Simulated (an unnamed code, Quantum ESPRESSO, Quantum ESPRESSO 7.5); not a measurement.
# honeycomb CdO, layer by layer

Wanted: polarisability and band edges of honeycomb CdO, layer by layer.

Main program and level: Quantum ESPRESSO 7.5; plane-wave DFT, PBE, GBRV ultrasoft pseudopotentials (geometry by the unnamed code with PAW datasets; geometry under PBE and PBE-D3(BJ)).

**1. Set-up**

The cell holds 2 atoms: 1 O and 1 Cd. Cell: a = 3.680 Å, b = 3.680 Å, c = 17.000 Å, α = 90.0°, β = 90.0°, γ = 120.0°. It derives from CdO. Vacuum lies along c.

This sheet is a model structure: its symmetry is held, and its stability is not tested here.

**2. Relaxation with the unnamed code, 1 layer**

A relaxation in the unnamed code fixes the structure of this slab for the runs on it.

The input, input.yaml:

```yaml
crystal:
  lattice:
    - [3.68, 0.0, 0.0]
    - [-1.84, 3.1869734859, 0.0]
    - [0.0, 0.0, 17.0]
  atoms:
    - { symbol: O, position: [0.6666666667, 0.3333333333, 0.5] }
    - { symbol: Cd, position: [0.3333333333, 0.6666666667, 0.5] }
kpoints:
  mp_grid: { grid: [12, 12, 1] }
hamiltonian:
  xc: pbe
scf:
  occupations: { method: fermi_dirac, width: 0.05 }
  convergence: { dr2_threshold: 1.0e-08 }
efield:
  axis: 3
  dipole_correction: true
  ramp_position: 0.97
  ramp_width: 0.04
relax:
  f_tol: 0.01
  cell: { fix: [c, alpha, beta] }
output:
  write_potential: true
  write_density: true
  volumetric_format: npy
```

On the command line:

```sh
$ dft run input.yaml --threads 4 --pin off --max-ram 8192MiB --backend cpu --events-out ev --progress --plain --runs-dir out
```

Numbers of over 12 decimals in the logs are rounded to 6 here.

Output:

```text
Warning: relax.cell: scf.convergence.dr2_threshold = 1e-8 eV is looser than the 2e-10 eV advised for a relaxation that steers and ends on the stress (1e-10 eV for each atom of the cell: 2). What an SCF threshold leaves in a stress goes as its square root, and in the free energy as the threshold itself, and one threshold admits the most on a small cell: [figures from the program's tests cut] Set scf.convergence.dr2_threshold to 2e-10 eV or tighter. The threshold is an SCF's pass mark: one that does not reach it within its budget of iterations ends unconverged, or closes short of it on a stop that the run arms, and scf.convergence.dr2_threshold's page says what that costs each kind of run
Engine: dft, aarch64-unknown-linux-gnu
Pseudopotentials: kind: paw
Pseudopotential: O, paw, valence charge 6, recommended cutoff 420 eV (normal), O.paw
Pseudopotential: Cd, paw, valence charge 20, recommended cutoff 420 eV (normal), Cd.paw
Functional definition: PBE
  parameter kappa = 0.804
  parameter beta = 0.066725
  exchange = pbe_x(kappa = kappa, mu = beta*pi^2/3)
  correlation = pbe_c(beta = beta)
Crystal: 2 atoms, lattice volume = 199.377 Å³
Basis set: ecut = 420 eV, 3885 PW (Γ), exchange–correlation on 50×50×240 points (8 copies of the dense FFT grid, shifted against one another)
Bands: 17, of which v1, the nominal top of the filled ones, is band 13 counted from 1 (12 counted from 0)
Symmetry: 6 space group operations
k-points: 19 of 144 (time reversal used)
Non-local potential: O, projectors of the file, l = 0: 2, l = 1: 2, l = 2: 1
Non-local potential: Cd, projectors of the file, l = 0: 3, l = 1: 2, l = 2: 2, l = 3: 1
PAW form: soft (Blöchl's): semilocal exchange-correlation on the pseudo side does not see the compensation charge
PAW one-centre angular grid: O, 110 points (default); XC on 64 Gauss nodes
PAW one-centre angular grid: Cd, 590 points (default); XC on 64 Gauss nodes
Initial density: superposition of atomic densities (neutral atoms: chi_scale 0, normalization atom), corrected by the library's trained network
Initial wavefunctions: pseudopotential atomic-orbital guess
Functional: x = pbe(κ = 0.804, μ = 0.219515), c = pbe(β = 0.066725)
SCF iter   1: F=—  HF=-8820.901842 eV  |F-HF|=—  |Δ(HF+E_count)|=         —  Δρ=1.95e-3  dr2=4.31e-3  ethr=1.77e-3  p=0.000 e·Å  D=4.05e-5 V/Å  ΔV_dip=-0.00 eV  dr2_dipole=3.13e-9  V_vac-E_F(+/−)=4.44/4.44 eV  ⟨swp⟩=6.3  Hψ=1709  notcnv=0
efield: sawtooth ramp at fractional position 0.9700 (set: `efield.ramp_position`, or a place that a band, a saddle search or an elastic batch's reference lends), width 0.0400; the density the first Hamiltonian is built on has a dipole p = 0.000 e·Å; the dipole correction subtracts the counter field D = 4.05e-5 V/Å, which shifts the + side's vacuum level by -0.00 eV against the − side's; the planar-averaged density in the ramp window peaks in size at 5.4e-6 e/Å³
preconditioner: auto → none  [insulator: Δε(μ)=0.768 eV  Ē_g=11.701 eV  σ=0.050 eV  W_gap=1.00  n_scr=10 (ndim 8)  ℏωp=11.2 eV  f_vac=0.783  D(μ)=0.00/eV (n_scr^D=0)  ε∞_Penn≈1.9]
SCF iter   2: F=—  HF=-8820.901644 eV  |F-HF|=—  |Δ(HF+E_count)|=   1.98e-4  Δρ=9.87e-4  dr2=1.18e-3  ethr=1.66e-5  p=0.000 e·Å  D=2.83e-6 V/Å  ΔV_dip=-0.00 eV  dr2_dipole=5.00e-10  V_vac-E_F(+/−)=4.57/4.57 eV  ⟨swp⟩=2.1  Hψ=653  notcnv=0
SCF iter   3: F=—  HF=-8820.902066 eV  |F-HF|=—  |Δ(HF+E_count)|=   4.21e-4  Δρ=7.82e-4  dr2=1.16e-3  ethr=4.53e-6  p=0.000 e·Å  D=1.97e-5 V/Å  ΔV_dip=-0.00 eV  dr2_dipole=1.05e-9  V_vac-E_F(+/−)=4.59/4.59 eV  ⟨swp⟩=2.2  Hψ=598  notcnv=0
SCF iter   4: F=—  HF=-8820.902046 eV  |F-HF|=—  |Δ(HF+E_count)|=   1.94e-5  Δρ=8.24e-5  dr2=1.41e-5  ethr=4.48e-6  p=0.000 e·Å  D=8.25e-6 V/Å  ΔV_dip=-0.00 eV  dr2_dipole=1.61e-10  V_vac-E_F(+/−)=4.64/4.64 eV  ⟨swp⟩=2.2  Hψ=466  notcnv=0
SCF iter   5: F=—  HF=-8820.902080 eV  |F-HF|=—  |Δ(HF+E_count)|=   3.42e-5  Δρ=3.68e-5  dr2=1.90e-6  ethr=5.43e-8  p=-0.000 e·Å  D=-1.59e-5 V/Å  ΔV_dip=0.00 eV  dr2_dipole=1.86e-9  V_vac-E_F(+/−)=4.65/4.65 eV  ⟨swp⟩=2.1  Hψ=558  notcnv=0
SCF iter   6: F=—  HF=-8820.902119 eV  |F-HF|=—  |Δ(HF+E_count)|=   3.85e-5  Δρ=9.85e-6  dr2=1.39e-7  ethr=7.32e-9  p=0.000 e·Å  D=2.35e-5 V/Å  ΔV_dip=-0.00 eV  dr2_dipole=2.54e-9  V_vac-E_F(+/−)=4.65/4.65 eV  ⟨swp⟩=2.0  Hψ=386  notcnv=0
SCF iter   7: F=-8820.902119 eV  HF=-8820.902119 eV  |F-HF|=2.30e-9  |Δ(HF+E_count)|=   2.14e-8  Δρ=1.96e-6  dr2=5.74e-9  ethr=3.85e-11  p=-0.000 e·Å  D=-5.93e-6 V/Å  ΔV_dip=0.00 eV  dr2_dipole=3.45e-10  V_vac-E_F(+/−)=4.65/4.65 eV  ⟨swp⟩=6.0  Hψ=1941  notcnv=0
SCF 1 converged in 7 iterations: F = -8820.902119 eV  dr2 = 5.74e-9
  greatest PAW one-centre occupation: 1.000 electrons in one spin orbital (limit 2), on the Cd atom at site 1 (counted from 0), in its partial waves of l = 0
relax step   1: F+E_penalty+E_count = -8820.90211898 eV  Δ(F+E_penalty+E_count) = +0.000e0 eV  max|allowed force component| = 3.250e-5 eV/Å  Δτ_max = 0.0000 Å  P = -0.166 GPa  Ω = 199.377 Å³  fix = [c, alpha, beta]  reactions: c -0.000 GPa  (7 SCF iters, accepted)
Crystal: 2 atoms, lattice volume = 198.320 Å³
Basis set: ecut = 420 eV, 3849 PW (Γ), exchange–correlation on 50×50×240 points (8 copies of the dense FFT grid, shifted against one another)
Initial density: handed on by an earlier stage of this run
Initial wavefunctions: those handed on with the density
iter 1 solved again at ethr=2.02e-6 eV; its pass at ethr=3.10e-3 eV (dr2=5.26e-4 eV) is discarded
SCF iter   1: F=—  HF=-8820.903681 eV  |F-HF|=—  |Δ(HF+E_count)|=         —  Δρ=4.50e-4  dr2=4.33e-4  ethr=2.02e-6  p=-0.000 e·Å  D=-5.93e-6 V/Å  ΔV_dip=0.00 eV  dr2_dipole=6.41e-10  V_vac-E_F(+/−)=4.65/4.65 eV  ⟨swp⟩=2.2  Hψ=1845  notcnv=0
efield: sawtooth ramp at fractional position 0.9700 (set: `efield.ramp_position`, or a place that a band, a saddle search or an elastic batch's reference lends), width 0.0400; the density the first Hamiltonian is built on has a dipole p = -0.000 e·Å; the dipole correction subtracts the counter field D = -5.93e-6 V/Å, which shifts the + side's vacuum level by +0.00 eV against the − side's; the planar-averaged density in the ramp window peaks in size at 1.8e-6 e/Å³
preconditioner: auto → none  [insulator: Δε(μ)=0.823 eV  Ē_g=11.789 eV  σ=0.050 eV  W_gap=1.00  n_scr=10 (ndim 8)  ℏωp=11.2 eV  f_vac=0.780  D(μ)=0.00/eV (n_scr^D=0)  ε∞_Penn≈1.9]
[...]
efield: sawtooth ramp at fractional position 0.9700 (set: `efield.ramp_position`, or a place that a band, a saddle search or an elastic batch's reference lends), width 0.0400; the density the first Hamiltonian is built on has a dipole p = 0.000 e·Å; the dipole correction subtracts the counter field D = 7.52e-6 V/Å, which shifts the + side's vacuum level by -0.00 eV against the − side's; the planar-averaged density in the ramp window peaks in size at 1.8e-6 e/Å³
preconditioner: auto → none  [insulator: Δε(μ)=0.814 eV  Ē_g=11.791 eV  σ=0.050 eV  W_gap=1.00  n_scr=10 (ndim 8)  ℏωp=11.2 eV  f_vac=0.780  D(μ)=0.00/eV (n_scr^D=0)  ε∞_Penn≈1.9]
SCF iter   2: F=—  HF=-8820.903925 eV  |F-HF|=—  |Δ(HF+E_count)|=   3.53e-5  Δρ=2.28e-4  dr2=9.51e-5  ethr=3.07e-7  p=-0.000 e·Å  D=-2.05e-6 V/Å  ΔV_dip=0.00 eV  dr2_dipole=5.94e-11  V_vac-E_F(+/−)=4.61/4.61 eV  ⟨swp⟩=2.0  Hψ=494  notcnv=0
SCF iter   3: F=—  HF=-8820.903903 eV  |F-HF|=—  |Δ(HF+E_count)|=   2.24e-5  Δρ=1.89e-5  dr2=4.13e-7  ethr=3.07e-7  p=0.000 e·Å  D=4.75e-7 V/Å  ΔV_dip=-0.00 eV  dr2_dipole=1.69e-12  V_vac-E_F(+/−)=4.62/4.62 eV  ⟨swp⟩=2.0  Hψ=452  notcnv=0
SCF iter   4: F=—  HF=-8820.903924 eV  |F-HF|=—  |Δ(HF+E_count)|=   2.05e-5  Δρ=5.86e-6  dr2=5.11e-8  ethr=1.59e-9  p=0.000 e·Å  D=2.62e-6 V/Å  ΔV_dip=-0.00 eV  dr2_dipole=1.97e-11  V_vac-E_F(+/−)=4.62/4.62 eV  ⟨swp⟩=2.4  Hψ=565  notcnv=0
SCF iter   5: F=-8820.903924 eV  HF=-8820.903924 eV  |F-HF|=8.08e-10  |Δ(HF+E_count)|=   7.51e-9  Δρ=8.31e-7  dr2=9.64e-10  ethr=3.85e-11  p=-0.000 e·Å  D=-6.49e-8 V/Å  ΔV_dip=0.00 eV  dr2_dipole=4.47e-12  V_vac-E_F(+/−)=4.62/4.62 eV  ⟨swp⟩=7.8  Hψ=1750  notcnv=0
SCF 3 converged in 5 iterations: F = -8820.903924 eV  dr2 = 9.64e-10
relax step   3: F+E_penalty+E_count = -8820.90392356 eV  Δ(F+E_penalty+E_count) = -2.914e-4 eV  max|allowed force component| = 8.837e-6 eV/Å  Δτ_max = 0.0000 Å  P = +0.002 GPa  Ω = 197.872 Å³  energy of the carried Pulay correction = +6.332e-4 eV  fix = [c, alpha, beta]  reactions: c +0.003 GPa  (5 SCF iters, accepted)
Initial wavefunctions: pseudopotential atomic-orbital guess (no wavefunctions were taken with the density)
iter 1 solved again at ethr=2.62e-7 eV; its pass at ethr=3.10e-3 eV (dr2=6.81e-5 eV) is discarded
SCF iter   1: F=—  HF=-8820.903337 eV  |F-HF|=—  |Δ(HF+E_count)|=         —  Δρ=1.98e-5  dr2=1.35e-7  ethr=2.62e-7  p=-0.000 e·Å  D=-6.49e-8 V/Å  ΔV_dip=0.00 eV  dr2_dipole=4.71e-12  V_vac-E_F(+/−)=4.62/4.62 eV  ⟨swp⟩=3.1  Hψ=2602  notcnv=0
efield: sawtooth ramp at fractional position 0.9700 (set: `efield.ramp_position`, or a place that a band, a saddle search or an elastic batch's reference lends), width 0.0400; the density the first Hamiltonian is built on has a dipole p = -0.000 e·Å; the dipole correction subtracts the counter field D = -6.49e-8 V/Å, which shifts the + side's vacuum level by +0.00 eV against the − side's; the planar-averaged density in the ramp window peaks in size at 1.8e-6 e/Å³
preconditioner: auto → none  [insulator: Δε(μ)=0.807 eV  Ē_g=11.785 eV  σ=0.050 eV  W_gap=1.00  n_scr=10 (ndim 8)  ℏωp=11.2 eV  f_vac=0.780  D(μ)=0.00/eV (n_scr^D=0)  ε∞_Penn≈1.9]
SCF iter   2: F=—  HF=-8820.903388 eV  |F-HF|=—  |Δ(HF+E_count)|=   5.12e-5  Δρ=1.08e-5  dr2=1.14e-7  ethr=5.19e-10  p=0.000 e·Å  D=1.40e-6 V/Å  ΔV_dip=-0.00 eV  dr2_dipole=2.02e-12  V_vac-E_F(+/−)=4.62/4.62 eV  ⟨swp⟩=2.7  Hψ=606  notcnv=0
SCF iter   3: F=—  HF=-8820.903388 eV  |F-HF|=—  |Δ(HF+E_count)|=   2.76e-8  Δρ=7.28e-6  dr2=4.31e-8  ethr=4.38e-10  p=0.000 e·Å  D=6.21e-7 V/Å  ΔV_dip=-0.00 eV  dr2_dipole=2.64e-13  V_vac-E_F(+/−)=4.62/4.62 eV  ⟨swp⟩=2.0  Hψ=476  notcnv=0
SCF iter   4: F=-8820.903388 eV  HF=-8820.903388 eV  |F-HF|=1.46e-9  |Δ(HF+E_count)|=   1.21e-8  Δρ=1.41e-6  dr2=7.91e-10  ethr=3.85e-11  p=0.000 e·Å  D=6.47e-7 V/Å  ΔV_dip=-0.00 eV  dr2_dipole=2.13e-13  V_vac-E_F(+/−)=4.62/4.62 eV  ⟨swp⟩=6.7  Hψ=1997  notcnv=0
SCF 4 converged in 4 iterations: F = -8820.903388 eV  dr2 = 7.91e-10
relax step   4: F+E_penalty+E_count = -8820.90338786 eV  Δ(F+E_penalty+E_count) = +5.357e-4 eV  max|allowed force component| = 5.808e-6 eV/Å  Δτ_max = 0.0000 Å  P = -0.003 GPa  Ω = 197.872 Å³  fix = [c, alpha, beta]  reactions: c -0.000 GPa  stress off target by 4.26e-3 GPa on what of the cell is left free  SCF on the basis re-selected at this cell (its energy is not comparable with the rows above)  (4 SCF iters)
basis re-selected at this cell: Δ(F+E_penalty+E_count) = +5.357e-4 eV, ΔP = -0.005 GPa vs the last step (what re-selecting the basis moved, of the pressure what is left beyond the Pulay correction that the steps carried, after the strain that the cell walked since its last selection, with what the two solves' SCF thresholds leave and, on support functions, any second-order correction that the steps lacked; it is no m [...]
WARN: The output density's exchange-correlation potential varies sharply where the density is thin. Do not read a vacuum level from v_tot or v_xc, or from such a field of the output density. On a cell that repeats whose density bears no net charge and no dipole along the vacuum's axis use v_es (v_loc + v_h of the components); under efield.dipole_correction with no amplitude use v_es + v_field, which holds any externa [...]
SCF converged after 4 iterations
Free energy (F): -8820.903388 eV
Harris-Foulkes:  -8820.903388 eV  (|F-HF|=1.46e-9)
Internal energy: -8820.903381 eV  (E = F + TS)
E sigma→0 (E₀):  -8820.903384 eV
Entropy (-TS):   -0.000007 eV (-0.003 meV/atom)
Fermi energy:    -2.312482 eV
Dipole field:    D = 0.000001 V/Å  (p = 0.000001 e·Å, saw-weighted, corrected)
Work function:   Φ+ = 4.6152 eV   Φ− = 4.6152 eV
Levels:          The Fermi level and band energies are counted from a zero that moves with the ramp; work functions are not
--- Per-component energies (eV) ---
  E_band       = -751.494772
  E_kinetic    = 677.673472
  E_local      = -15778.236951  (includes V_loc(G=0)·N_el)
  E_nonlocal   = 82.948726
  E_hartree    = 7578.428368
  E_xc         = -249.034536
  E_vxc        = -313.680208  (∫ρ·V_xc dr)
  E_paw        = -4242.054150  (= ΣΔE_a)
  E_vpaw       = -577.057436  (= ΣTr[D̂ρ^β])
  E_aug_tail   = 0.002403  (compensation charges beyond the density's cutoff)
  E_efield     = 0.000000  (sawtooth field / dipole correction)
  E_vefield    = -0.000006  (∫n·V_field dr)
  E_ewald      = 3109.369288
  E_smearing   = -0.000007  (= −TS)
  E_closure    = -0.000000  (closes the sum)
  Σ components = -8820.903388   (vs F -8820.903388, Δ=0.00e0)
--- Forces (eV/Å), atoms counted from 1 ---
  atom   1  O      0.00000000     0.00000000    -0.00000622
  atom   2  Cd     0.00000000    -0.00000000     0.00000540
  max |Σ_I F_I| component: 8.21e-7 eV/Å
--- Stress (GPa, compression-positive) ---
       -0.004260       0.000000      -0.000000
        0.000000      -0.004260       0.000000
        0.000000       0.000000      -0.000043
  P = ⅓ Tr σ = -0.0029 GPa (-0.029 kbar)
--- Band table (eV; the first three rows and the last of 19) ---
  k-point 0: bands = [... 9 lower, -9.1559, -4.4913, -2.7417, -2.7417, -1.9345, 1.3472, 2.1379, 3.1206]
  k-point 1: bands = [... 9 lower, -9.1404, -4.4187, -3.1813, -2.8442, -1.5028, 1.4091, 2.2462, 3.2295]
  k-point 2: bands = [... 9 lower, -9.0994, -4.2205, -3.9037, -3.1241, -0.7929, 1.5912, 2.5689, 3.5540]
  k-point 18: bands = [... 9 lower, -8.5224, -5.9611, -5.5565, -3.2724, 3.0898, 3.3743, 4.8037, 5.5433]
--- Relaxed structure (3 steps of the walk, 3 accepted, 1 SCFs on fresh bases) ---
  F+E_penalty+E_count = -8820.90338786 eV   max|allowed force component| = 5.808e-6 eV/Å   (the final SCF, on the basis selected at the relaxed cell)
  cell:  # Å, volume = 197.8725 Å³
    - [3.666088, 0, 0]
    - [-1.833044, 3.174926, 0]
    - [0, 0, 17.0]
  atoms:
    - { symbol: O, position: [0.666667, 0.333333, 0.500000] }
    - { symbol: Cd, position: [0.333333, 0.666667, 0.500000] }
```

Run time: 3.9 s. Hardware: 4 threads of Arm Neoverse V2, shared host; peak memory 0.45 GiB; 14 s of CPU time.

The steps of the relaxation:

| step | energy less that of the first step (eV) | largest force component (eV/Å) | pressure (GPa) | volume (Å³) |
| --- | --- | --- | --- | --- |
| 1 | 0.0000 | 0.0000 | -0.17 | 199.38 |
| 2 | -0.0015 | 0.0000 | -0.05 | 198.32 |
| 3 | -0.0018 | 0.0000 | 0.00 | 197.87 |
| 4* | -0.0013 | 0.0000 | 0.00 | 197.87 |

Relaxation steps marked * repeat the geometry before them on a plane-wave basis chosen anew for their cell, so energy and pressure can jump there.

| cell as run | before | after | change |
| --- | --- | --- | --- |
| a (Å) | 3.680 | 3.666 | -0.4 % |
| b (Å) | 3.680 | 3.666 | -0.4 % |

Final coordinates:

```cif
data_structure
_symmetry_space_group_name_H-M 'P 1'
_symmetry_Int_Tables_number 1
_cell_length_a 3.6661
_cell_length_b 3.6661
_cell_length_c 17.0000
_cell_angle_alpha 90.000
_cell_angle_beta 90.000
_cell_angle_gamma 120.000
_cell_volume 197.87
loop_
_atom_site_label
_atom_site_type_symbol
_atom_site_fract_x
_atom_site_fract_y
_atom_site_fract_z
_atom_site_occupancy
O1 O 0.66667 0.33333 0.50000 1
Cd2 Cd 0.33333 0.66667 0.50000 1
```

This step gave:

- free energy: -8820.9034 eV
- Fermi energy: -2.312 eV
- gap by band count: 0.8071 eV
- symmetry operations: 6
- dipole along the normal: 1.39e-6 e·Å
- vacuum level at the upper face over a Fermi level inside the gap: 4.615 eV
- vacuum level at the lower face over a Fermi level inside the gap: 4.615 eV

(Continued in part 2 of 7.)

[Logs are printed without paths, hosts, clocks, repeated set-up lines and the standing remarks that a program may print on its own settings, such as how far it seeks lower states.]

[Hosts, paths, dates, database ids (printed as entryN), source tags and the programs' standing remarks are cut or masked in the printed files.]

[Maps of the electrostatic potential energy from the unnamed code leave out the sawtooth potential of an applied field or a dipole correction, so their vacuum need not be flat; planar profiles and work functions include it.]
